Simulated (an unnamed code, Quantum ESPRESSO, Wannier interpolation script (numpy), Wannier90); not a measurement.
# free-standing triangular Fe monolayer, spacing 3.024 A: intrinsic Hall effects, part 2 of 3

Wanted: a Wannier model of free-standing triangular Fe monolayer, spacing 3.024 A with spin–orbit coupling, checked against the run, and its Hall response.

Quantum ESPRESSO and Wannier90; PBEsol, plane waves, spinors with spin–orbit coupling; Wannier interpolation.

So far. Step 2 (SCF on spinors): The run ends ferromagnetic, in the typed pattern.

**7. Check of the interpolation**

Level of this step: PBEsol plane-wave DFT on spinors with spin-orbit coupling, PseudoDojo norm-conserving fully relativistic potentials; Wannier interpolation (Wannier90).

Before any sum the model is held against the path.

The input, w.win:

```
(the same file with)
geninterp = true
```

Command:

```
$ OMP_NUM_THREADS=1 postw90.x w > geninterp.out
```

Output:

```text
[excerpt: banners, tables of k-points and intermediate centres left out]
                                    SYSTEM
                                    ------
                              Lattice Vectors (Ang)
                    a_1     3.024000   0.000000   0.000000
                    a_2    -1.512000   2.618861   0.000000
                    a_3     0.000000   0.000000  14.000000
                   Unit Cell Volume:     110.87210  (Ang^3)
                        Reciprocal-Space Vectors (Ang^-1)
                    b_1     2.077773   1.199603  -0.000000
                    b_2     0.000000   2.399205   0.000000
                    b_3     0.000000  -0.000000   0.448799
 *----------------------------------------------------------------------------*
 |   Site       Fractional Coordinate          Cartesian Coordinate (Ang)     |
 +----------------------------------------------------------------------------+
 | fe   1   0.00000   0.00000   0.50000   |    0.00000   0.00000   7.00000    |
 *----------------------------------------------------------------------------*
 *-------------------------------- POSTW90 -----------------------------------*
 |  Number of Wannier Functions               :                18             |
 |  Number of electrons per state             :                 1             |
 |  Scissor shift applied to conduction bands :             0.000             |
 |  Number of valence bands                   :       not defined             |
 |  Fermi energy (eV)                         :             0.000             |
 |  Output verbosity (1=low, 5=high)          :                 1             |
 |  Timing Level (1=low, 5=high)              :                 1             |
 |  Optimisation (0=memory, 3=speed)          :                 3             |
[... cut ...]
 *----------------------------------------------------------------------------*
 *----------------------------------------------------------------------------*
 *------------------------Generic Band Interpolation--------------------------*
 |  Compute Properties at given k-points      :                 T             |
 |  Calculate band gradients                  :                 F             |
 |  Write data into a single file             :                 T             |
 *----------------------------------------------------------------------------*
 *---------------------------------- K-MESH ----------------------------------*
 +----------------------------------------------------------------------------+
 |                    Distance to Nearest-Neighbour Shells                    |
 |                    ------------------------------------                    |
 |          Shell             Distance (Ang^-1)          Multiplicity         |
 |          -----             -----------------          ------------         |
 +----------------------------------------------------------------------------+
 | The b-vectors are chosen automatically                                     |
 | The following shells are used:                       1,  2                 |
 +----------------------------------------------------------------------------+
 |                        Shell   # Nearest-Neighbours                        |
 |                        -----   --------------------                        |
 |                          1               2                                 |
 |                          2               6                                 |
 +----------------------------------------------------------------------------+
 | Completeness relation is fully satisfied [Eq. (B1), PRB 56, 12847 (1997)]  |
 +----------------------------------------------------------------------------+
 |                  b_k Vectors (Ang^-1) and Weights (Ang^2)                  |
 |                  ----------------------------------------                  |
 |            No.         b_k(x)      b_k(y)      b_k(z)        w_b           |
 |            ---        --------------------------------     --------        |
 +----------------------------------------------------------------------------+
 |                           b_k Directions (Ang^-1)                          |
 |                           -----------------------                          |
 |            No.           x           y           z                         |
 |            ---        --------------------------------                     |
 +----------------------------------------------------------------------------+
 Reading restart information from file w.chk :
 written on   at 20:52:27 ... done
 *---------------------------------------------------------------------------*
 |                      Generic Band Interpolation routines                  |
 *---------------------------------------------------------------------------*
 |                                All done.                                  |
 *---------------------------------------------------------------------------*
 All done: postw90 exiting
```

Wannier model against the run's bands. Electronic bands along the path, in eV, zero at the Fermi level; # counts the bands kept:

| point | #4 | #5 | #6 | #7 | #8 | #9 | #10 | #11 |
| --- | --- | --- | --- | --- | --- | --- | --- | --- |
| Γ | -2.74 | -2.62 | -2.44 | -2.38 | 0.10 | 0.23 | 0.34 | 0.41 |
| halfway | -2.88 | -2.53 | -2.47 | -2.28 | -0.25 | -0.09 | 0.45 | 0.65 |
| M | -2.56 | -1.86 | -1.21 | -0.49 | 0.53 | 0.78 | 1.04 | 1.21 |
| halfway | -2.68 | -2.23 | -0.87 | -0.38 | 0.25 | 0.33 | 0.81 | 1.84 |
| K | -2.80 | -2.69 | -0.38 | -0.30 | -0.10 | -0.07 | 0.84 | 3.89 |
| halfway | -2.76 | -2.54 | -2.42 | -1.78 | -0.28 | -0.20 | 0.51 | 0.55 |
| Γ | -2.74 | -2.62 | -2.44 | -2.38 | 0.10 | 0.23 | 0.34 | 0.41 |

The same for DFT:

| point | #4 | #5 | #6 | #7 | #8 | #9 | #10 | #11 |
| --- | --- | --- | --- | --- | --- | --- | --- | --- |
| Γ | -2.74 | -2.62 | -2.44 | -2.38 | 0.10 | 0.23 | 0.34 | 0.41 |
| M | -2.55 | -1.85 | -1.22 | -0.51 | 0.55 | 0.78 | 0.99 | 1.06 |
| K | -2.79 | -2.69 | -0.33 | -0.27 | -0.10 | -0.04 | 0.84 | 3.74 |
| Γ | -2.74 | -2.62 | -2.44 | -2.38 | 0.10 | 0.23 | 0.34 | 0.41 |

Read from the output:

* miss along the path near the Fermi energy, r.m.s.: 0.0468 eV
* miss along the path near the Fermi energy, largest: 0.2964 eV

**8. Hall conductivity by postw90**

postw90 sums the same curvature point by point at zero temperature, here on a coarse mesh as a check of size and sign.

The input, w.win:

```
(the same file with)
berry = true
berry_task = ahc
berry_kmesh = 60 60 1
fermi_energy_min = -2.4450
fermi_energy_max = -0.4450
fermi_energy_step = 0.1
```

Command:

```
$ OMP_NUM_THREADS=1 mpirun -n 2 postw90.x w > ahc.out
```

Output:

```text
[excerpt: banners, tables of k-points and intermediate centres left out]
                                    SYSTEM
                                    ------
                              Lattice Vectors (Ang)
                    a_1     3.024000   0.000000   0.000000
                    a_2    -1.512000   2.618861   0.000000
                    a_3     0.000000   0.000000  14.000000
                   Unit Cell Volume:     110.87210  (Ang^3)
                        Reciprocal-Space Vectors (Ang^-1)
                    b_1     2.077773   1.199603  -0.000000
                    b_2     0.000000   2.399205   0.000000
                    b_3     0.000000  -0.000000   0.448799
 *----------------------------------------------------------------------------*
 |   Site       Fractional Coordinate          Cartesian Coordinate (Ang)     |
 +----------------------------------------------------------------------------+
 | fe   1   0.00000   0.00000   0.50000   |    0.00000   0.00000   7.00000    |
 *----------------------------------------------------------------------------*
 *-------------------------------- POSTW90 -----------------------------------*
 |  Number of Wannier Functions               :                18             |
 |  Number of electrons per state             :                 1             |
 |  Scissor shift applied to conduction bands :             0.000             |
 |  Number of valence bands                   :       not defined             |
 |  Fermi energy     :      21 steps from   -2.445 to   -0.445 eV             |
 |  Output verbosity (1=low, 5=high)          :                 1             |
 |  Timing Level (1=low, 5=high)              :                 1             |
 |  Optimisation (0=memory, 3=speed)          :                 3             |
[... cut ...]
 ==========     3.8453    -6.9372  -350.5794
 Fermi energy (ev):   -1.4450
  Points triggering refinement:    0( 0.00%)
 AHC (S/cm)       x          y          z
 ==========     4.4780    -6.9848  -113.7696
 Fermi energy (ev):   -1.3450
  Points triggering refinement:    5( 0.14%)
 AHC (S/cm)       x          y          z
 ==========    16.6858    -6.1147   -65.2178
 Fermi energy (ev):   -1.2450
  Points triggering refinement:   13( 0.36%)
 AHC (S/cm)       x          y          z
 ==========     2.9375    -1.9914  -238.4568
 Fermi energy (ev):   -1.1450
  Points triggering refinement:   14( 0.39%)
 AHC (S/cm)       x          y          z
 ==========    33.6718     2.9001  -499.4868
 Fermi energy (ev):   -1.0450
  Points triggering refinement:    8( 0.22%)
 AHC (S/cm)       x          y          z
 ==========    -0.2130    -5.6513  -125.1710
 Fermi energy (ev):   -0.9450
  Points triggering refinement:    0( 0.00%)
 AHC (S/cm)       x          y          z
 ==========     4.4209    -3.2974   -49.2272
 Fermi energy (ev):   -0.8450
  Points triggering refinement:   17( 0.47%)
 AHC (S/cm)       x          y          z
 ==========     4.3254    -1.8492   -44.4844
 Fermi energy (ev):   -0.7450
  Points triggering refinement:    0( 0.00%)
 AHC (S/cm)       x          y          z
 ==========     4.1730    -4.5554   -40.4263
 Fermi energy (ev):   -0.6450
  Points triggering refinement:   21( 0.58%)
 AHC (S/cm)       x          y          z
 ==========     6.2811    10.7083   -34.2398
 Fermi energy (ev):   -0.5450
  Points triggering refinement:    0( 0.00%)
 AHC (S/cm)       x          y          z
 ==========     2.2562     1.0303    44.3794
 Fermi energy (ev):   -0.4450
  Points triggering refinement:    0( 0.00%)
 AHC (S/cm)       x          y          z
 ==========     2.5257     1.8358    26.0217
 All done: postw90 exiting
```

T = 0 K, mesh [60, 60, 1]. Table of anomalous Hall conductivity, xy by shift of the Fermi energy, zero at the Fermi energy typed for the model:

| shift of the Fermi energy (eV) | anomalous Hall conductivity, xy (e²/h) |
| --- | --- |
| -1.000 | -0.127 |
| -0.900 | -0.147 |
| -0.800 | -0.186 |
| -0.700 | -0.262 |
| -0.600 | -0.467 |
| -0.500 | -1.45 |
| -0.400 | -1.25 |
| -0.300 | 0.033 |
| -0.200 | -0.273 |
| -0.100 | -1.27 |
| 0.000 | -0.411 |
| 0.100 | -0.236 |
| 0.200 | -0.862 |
| 0.300 | -1.80 |
| 0.400 | -0.452 |
| 0.500 | -0.178 |
| 0.600 | -0.161 |
| 0.700 | -0.146 |
| 0.800 | -0.124 |
| 0.900 | 0.16 |
| 1.000 | 0.094 |

The scan is centred on the Fermi energy typed for the model. At zero temperature and on this coarse mesh it is a rough check: at zero shift it gives -0.411 against -0.799 from the script's dense sum, whose Fermi energy is moved by -64 meV.

[end of part 2 of 3]

[Logs and program files are shortened in this print: banners, set-up blocks, solver, clock and traceback lines can be left out without a mark of their own.]

[Logs are printed without paths, hosts, clocks, repeated set-up lines and the standing remarks that a program may print on its own settings, such as how far it seeks lower states.]

[Hosts, paths, dates, database ids (printed as entryN), source tags and the programs' standing remarks are cut or masked in the printed files.]

[Where a cell is said to come from a database of computed structures, the database is the Materials Project.]

[Lattice constants of own cells that a recipe calls measured were typed without a cited source.]

[This study's Quantum ESPRESSO runs used version 7.5.]
